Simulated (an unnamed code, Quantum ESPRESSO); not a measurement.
# KScSe2 (invented, CuAu-ordered zincblende type): band edges in two programs, part 4 of 4

Aim: do two plane-wave programs agree on the gap, masses and deformation potentials of KScSe2 (invented, CuAu-ordered zincblende type)?

Quantum ESPRESSO 7.5 and the unnamed code; DFT PBE, scalar-relativistic, plane waves, SG15 norm-conserving pseudopotentials (the session's first sound run).

So far, gap on the ground-state mesh (eV): step 2 (ground state, Quantum ESPRESSO) 2.28; step 7 (bands over the whole zone, the unnamed code, PBE) 2.29; step 8 (effective masses, the unnamed code, PBE) 2.29. Also hole density-of-states mass at 300 K (m_e): step 5 (transport from the interpolated bands, Quantum ESPRESSO) 12; step 9 (unnamed code with numpy, PBE, PAW set soft 1) 11.9.

### 11. Zone-centre phonons and dielectric response, the unnamed code

The response to fields and displacements at Γ gives ε∞, the Born charges and the optical modes.

This step: DFT PBE, scalar-relativistic, plane waves, PAW; PAW set soft_1 (unnamed code).

Input file input.yaml:

```yaml
crystal:
  lattice:
    - [4.312750582, 0.0, 0.0]
    - [0.0, 4.312750582, 0.0]
    - [0.0, 0.0, 7.646644266]
  atoms:
    - { symbol: K, position: [0.0, 0.0, 0.0] }
    - { symbol: Sc, position: [0.5, 0.5, 0.5] }
    - { symbol: Se, position: [0.0, 0.5, 0.3117783122] }
    - { symbol: Se, position: [0.5, 0.0, 0.6882216878] }
kpoints:
  mp_grid: { grid: [6, 6, 4] }
hamiltonian:
  xc: pbe
  pseudopotentials: { kind: paw, paw: { folder: soft_1 } }
scf:
  occupations: { method: fixed }
output:
  eigenvalues: true
phonons:
  method: dfpt
  dielectric: true
  rigid_motions: translations
```

Started as:

```
$ dft run input.yaml --threads 4 --pin off --max-ram 9216MiB --backend cpu --events-out ev --progress --plain --runs-dir out
```

Numbers of over 12 decimals in the logs are rounded to 6 here.

The program printed:

```text
[...]
Crystal: 4 atoms, lattice volume = 142.226 Å³
Basis set: ecut = 420 eV, 2793 PW (Γ), exchange–correlation on 60×60×108 points (8 copies of the dense FFT grid, shifted against one another)
Bands: 32, of which v1, the nominal top of the filled ones, is band 26 counted from 1 (25 counted from 0)
Symmetry: 8 space group operations
k-points: 76 of 144 (irreducible under 1 space group operation, time reversal used)
[...]
SCF iter   1: F=—  HF=-14618.604043 eV  |F-HF|=—  |Δ(HF+E_count)|=         —  Δρ=4.56e-2  dr2=4.27e0  ethr=3.10e-3  ⟨swp⟩=4.5  Hψ=8863  notcnv=0  defer=223
[...]
SCF iter  13: F=-14617.428902 eV  HF=-14617.428902 eV  |F-HF|=7.64e-11  |Δ(HF+E_count)|=  4.53e-10  Δρ=1.29e-7  dr2=5.34e-11  ethr=1.00e-12  ⟨swp⟩=10.5  Hψ=14457  notcnv=0
SCF 1 converged in 13 iterations: F = -14617.428902 eV  dr2 = 5.34e-11
[...]
DFPT response loops at Γ: preconditioner auto → none (the input reference at scf.mixing.eps_inf says where Resta's filter doesn't serve); β = 0.50; Broyden in place of MSR1
── the response to a field inside a basis, on 6×6×4 k-points: an SCF that follows is theirs, and a resumed run solves both again ──
Bands: 27, of which v1, the nominal top of the filled ones, is band 26 counted from 1 (25 counted from 0)
k-points: 12 of 144 (time reversal used)
[...]
Eigensolver: Dense (12 Hₖ)
SCF iter   1: F=—  HF=-14617.413123 eV  |F-HF|=—  |Δ(HF+E_count)|=         —  Δρ=1.12e-4  dr2=3.48e-6  ethr=1.00e-1
[...]
SCF iter   4: F=-14617.413134 eV  HF=-14617.413134 eV  |F-HF|=7.73e-9  |Δ(HF+E_count)|=   9.29e-8  Δρ=3.25e-6  dr2=2.32e-8  ethr=6.39e-10
SCF 1 converged in 4 iterations: F = -14617.413134 eV  dr2 = 2.32e-8
[...]
SCF converged after 13 iterations
Free energy (F): -14617.428902 eV
[...]
Internal energy: -14617.428902 eV  (E = F + TS)
E sigma→0 (E₀):  -14617.428902 eV
Fermi energy:    3.293288 eV
[...]
--- Band table (eV; the first three rows and the last of 76) ---
  k-point 0: bands = [... 22 lower, 2.0373, 2.1210, 3.2933, 3.2933, 6.0197, 6.1316, 6.1897, 6.7877, ... 2 higher]
  k-point 1: bands = [... 22 lower, 2.0395, 2.0395, 3.2863, 3.2863, 5.9660, 6.1901, 6.2804, 7.1152, ... 2 higher]
  k-point 2: bands = [... 22 lower, 2.0418, 2.0418, 3.2793, 3.2793, 5.9329, 6.1904, 6.4281, 7.6661, ... 2 higher]
  k-point 75: bands = [... 22 lower, 1.8146, 2.5733, 2.5733, 2.7810, 5.5787, 5.5787, 6.2315, 6.3182, ... 2 higher]
--- Phonons (Γ-DFPT): 7 representative perturbations + reference, on 76 of 144 k-points (Σ response iterations 21) ---
  k mesh reduced under 1 symmetry operation, with k and −k counted as one. Each operation leaves every solved perturbation unchanged. A smaller set is not considered because the run solves the response to a homogeneous field
  ASR residual: 1.474e-4 → 0.000e0 eV/Å²; symmetrization residual: 1.479e-5 eV/Å²
  ASR residual per site (eV/Å²): 5.03e-5 1.47e-4 8.11e-5 8.11e-5
  Γ frequencies (cm⁻¹): 0.00 0.00 0.00 49.99 49.99 106.16 106.16 146.44 153.64 234.39 234.39 277.77
  ε∞ (high-frequency dielectric tensor):
        4.507870     0.000000    -0.000000
        0.000000     4.507870     0.000000
       -0.000000     0.000000     3.444437
  ε⁰ (static dielectric tensor: ions relaxed, cell fixed):
        8.370858     0.000000     0.000000
        0.000000     8.370858    -0.000000
        0.000000    -0.000000     5.330885
  ε⁰ − ε∞ (ionic part):
        3.862989     0.000000     0.000000
        0.000000     3.862989    -0.000000
        0.000000    -0.000000     1.886448
  softest optical mode at Γ: 49.99 cm⁻¹; the repairs (sum rule, projections) moved no ω² at Γ by more than (1.46 cm⁻¹)²
  Born effective charges Z* (e; rows j = field, columns β = displacement):
    site 0:
         0.91845    0.00000    0.00000
         0.00000    0.91845    0.00000
         0.00000    0.00000    1.70192
    site 1:
         3.41745    0.00000   -0.00000
         0.00000    3.41745    0.00000
        -0.00000    0.00000    1.21268
    site 2:
        -3.41279    0.00000   -0.00000
         0.00000   -0.92310    0.00000
        -0.00000    0.00000   -1.45730
    site 3:
        -0.92310    0.00000   -0.00000
         0.00000   -3.41279    0.00000
        -0.00000    0.00000   -1.45730
  Z* charge neutrality: 4.939e-3 e pre-enforcement
  solved inside a basis spanned on kpoints, on 6×6×4 k-points, its susceptibility summed on 10×10×6: ε∞ is read to err by 1.3e-2, Z* by 1.9e-2 e (field_mesh: kpoints solves on kpoints); Z* is corrected for what the basis lacks
  optical modes at Γ without the LO–TO term, one row a degenerate level:
      ω (cm⁻¹)  modes    IR ((D/Å)²/amu)
         49.99      2             0.1719
        106.16      2             1.1384
        146.44      1             2.3098
        153.64      1             0.0000
        234.39      2            18.9753
        277.77      1             1.3949
  optical modes at Γ + LO–TO along q̂ = [1.0000, 0.0000, 0.0000]:
      ω (cm⁻¹)  modes    IR ((D/Å)²/amu)
         49.99      1             0.0859
         51.53      1             0.0258
        106.16      1             0.5692
        111.25      1             0.1916
        146.44      1             2.3098
        153.64      1             0.0000
        234.39      1             9.4876
        277.77      1             1.3949
        295.67      1             9.9255
  optical modes at Γ + LO–TO along q̂ = [0.0000, 1.0000, 0.0000]:
      ω (cm⁻¹)  modes    IR ((D/Å)²/amu)
         49.99      1             0.0859
         51.53      1             0.0258
        106.16      1             0.5692
        111.25      1             0.1916
        146.44      1             2.3098
        153.64      1             0.0000
        234.39      1             9.4876
        277.77      1             1.3949
        295.67      1             9.9255
  optical modes at Γ + LO–TO along q̂ = [0.0000, 0.0000, 1.0000]:
      ω (cm⁻¹)  modes    IR ((D/Å)²/amu)
         49.99      2             0.1719
        106.16      2             1.1384
        153.64      1             0.0000
        174.20      1             1.7711
        234.39      2            18.9753
        290.49      1             1.9337
```

It took 1.8 min on 4 threads of Arm Neoverse V2, shared host; peak memory 1.7 GiB; 6.9 min of CPU time.

The column dr2 measures how far the density is from self-consistency, as an energy; F and HF (Harris–Foulkes) agree once it is small.

Numbers from this step:

```
VBM k       : 0, 0, 0
CBM k       : -0.5, -0.5, -0.5
point group : -42m
```

ε∞:

```
4.51 0.00 0.00
0.00 4.51 0.00
0.00 0.00 3.44
```

ε₀ (ions relaxed, fixed cell):

```
8.37 0.00 0.00
0.00 8.37 0.00
0.00 0.00 5.33
```

Born charge (rows field, columns displacement) (e), principal values of the symmetric part by kind of site:

| atom | atoms with these values | low | middle | high | mean |
| --- | --- | --- | --- | --- | --- |
| K1 | 1 | 0.92 | 0.92 | 1.70 | 1.18 |
| Sc2 | 1 | 1.21 | 3.42 | 3.42 | 2.68 |
| Se3 | 2 | -3.41 | -1.46 | -0.92 | -1.93 |

In full for K1:

```
0.92 0.00 0.00
0.00 0.92 0.00
0.00 0.00 1.70
```

The ions raise the dielectric constant from 4.15 to 7.36, as means over the axes. At Γ itself the modes leave out the LO-TO term; with it the longitudinal polar modes lie above their transverse partners.

### 12. Summary of results

```json
{"gap": "2.28 (Quantum ESPRESSO), 2.29 (unnamed code) eV", "Seebeck, n-type 1e19 cm⁻³, 300 K": "-534 (Quantum ESPRESSO), -534 (unnamed code) µV/K", "Seebeck, p-type 1e19 cm⁻³, 300 K": "581 (Quantum ESPRESSO), 581 (unnamed code) µV/K", "volume deformation potential of the gap": "-0.432 (Quantum ESPRESSO), -0.457 (unnamed code) eV", "pressure coefficient of the gap": "7.4 (Quantum ESPRESSO), 8.5 (unnamed code) meV/GPa", "bulk modulus": "25.2 (Quantum ESPRESSO), 25.1 (unnamed code) GPa"}
```

In words: The gaps differ by 8 meV. Among the quantities of the table that exceed 0.2 in their units, and the masses, the largest relative difference is in the pressure coefficient of the gap (13 %), and the median over these 6 is 0.4 %. The programs use different potentials, which explains part of the differences. Potentials of a single edge depend on each program's reference level, so only differences of edges are ranked here. The runs shown took, of CPU time, 9.7 min in the unnamed code, on shared hosts. The structure was relaxed in Quantum ESPRESSO beforehand. The strained runs behind the potentials are not shown. Semilocal functionals usually give gaps that are too small, and light masses that are too light along with them. Spin–orbit coupling is left out, which can shift and split bands of the heavier elements. The structure was built on a prototype and is not known to exist; its stability against other structures was not tested. Below cubic symmetry pressure strains the axes unequally, so the pressure coefficient is built from the potentials along the axes and differs from −a/B.

[Launcher and loader lines and one remark on files are left out of these logs.]

[Logs are printed without paths, hosts, clocks, repeated set-up lines and the standing remarks that a program may print on its own settings, such as how far it seeks lower states.]

[Hosts, paths, dates, database ids (printed as entryN), source tags and the programs' standing remarks are cut or masked in the printed files.]
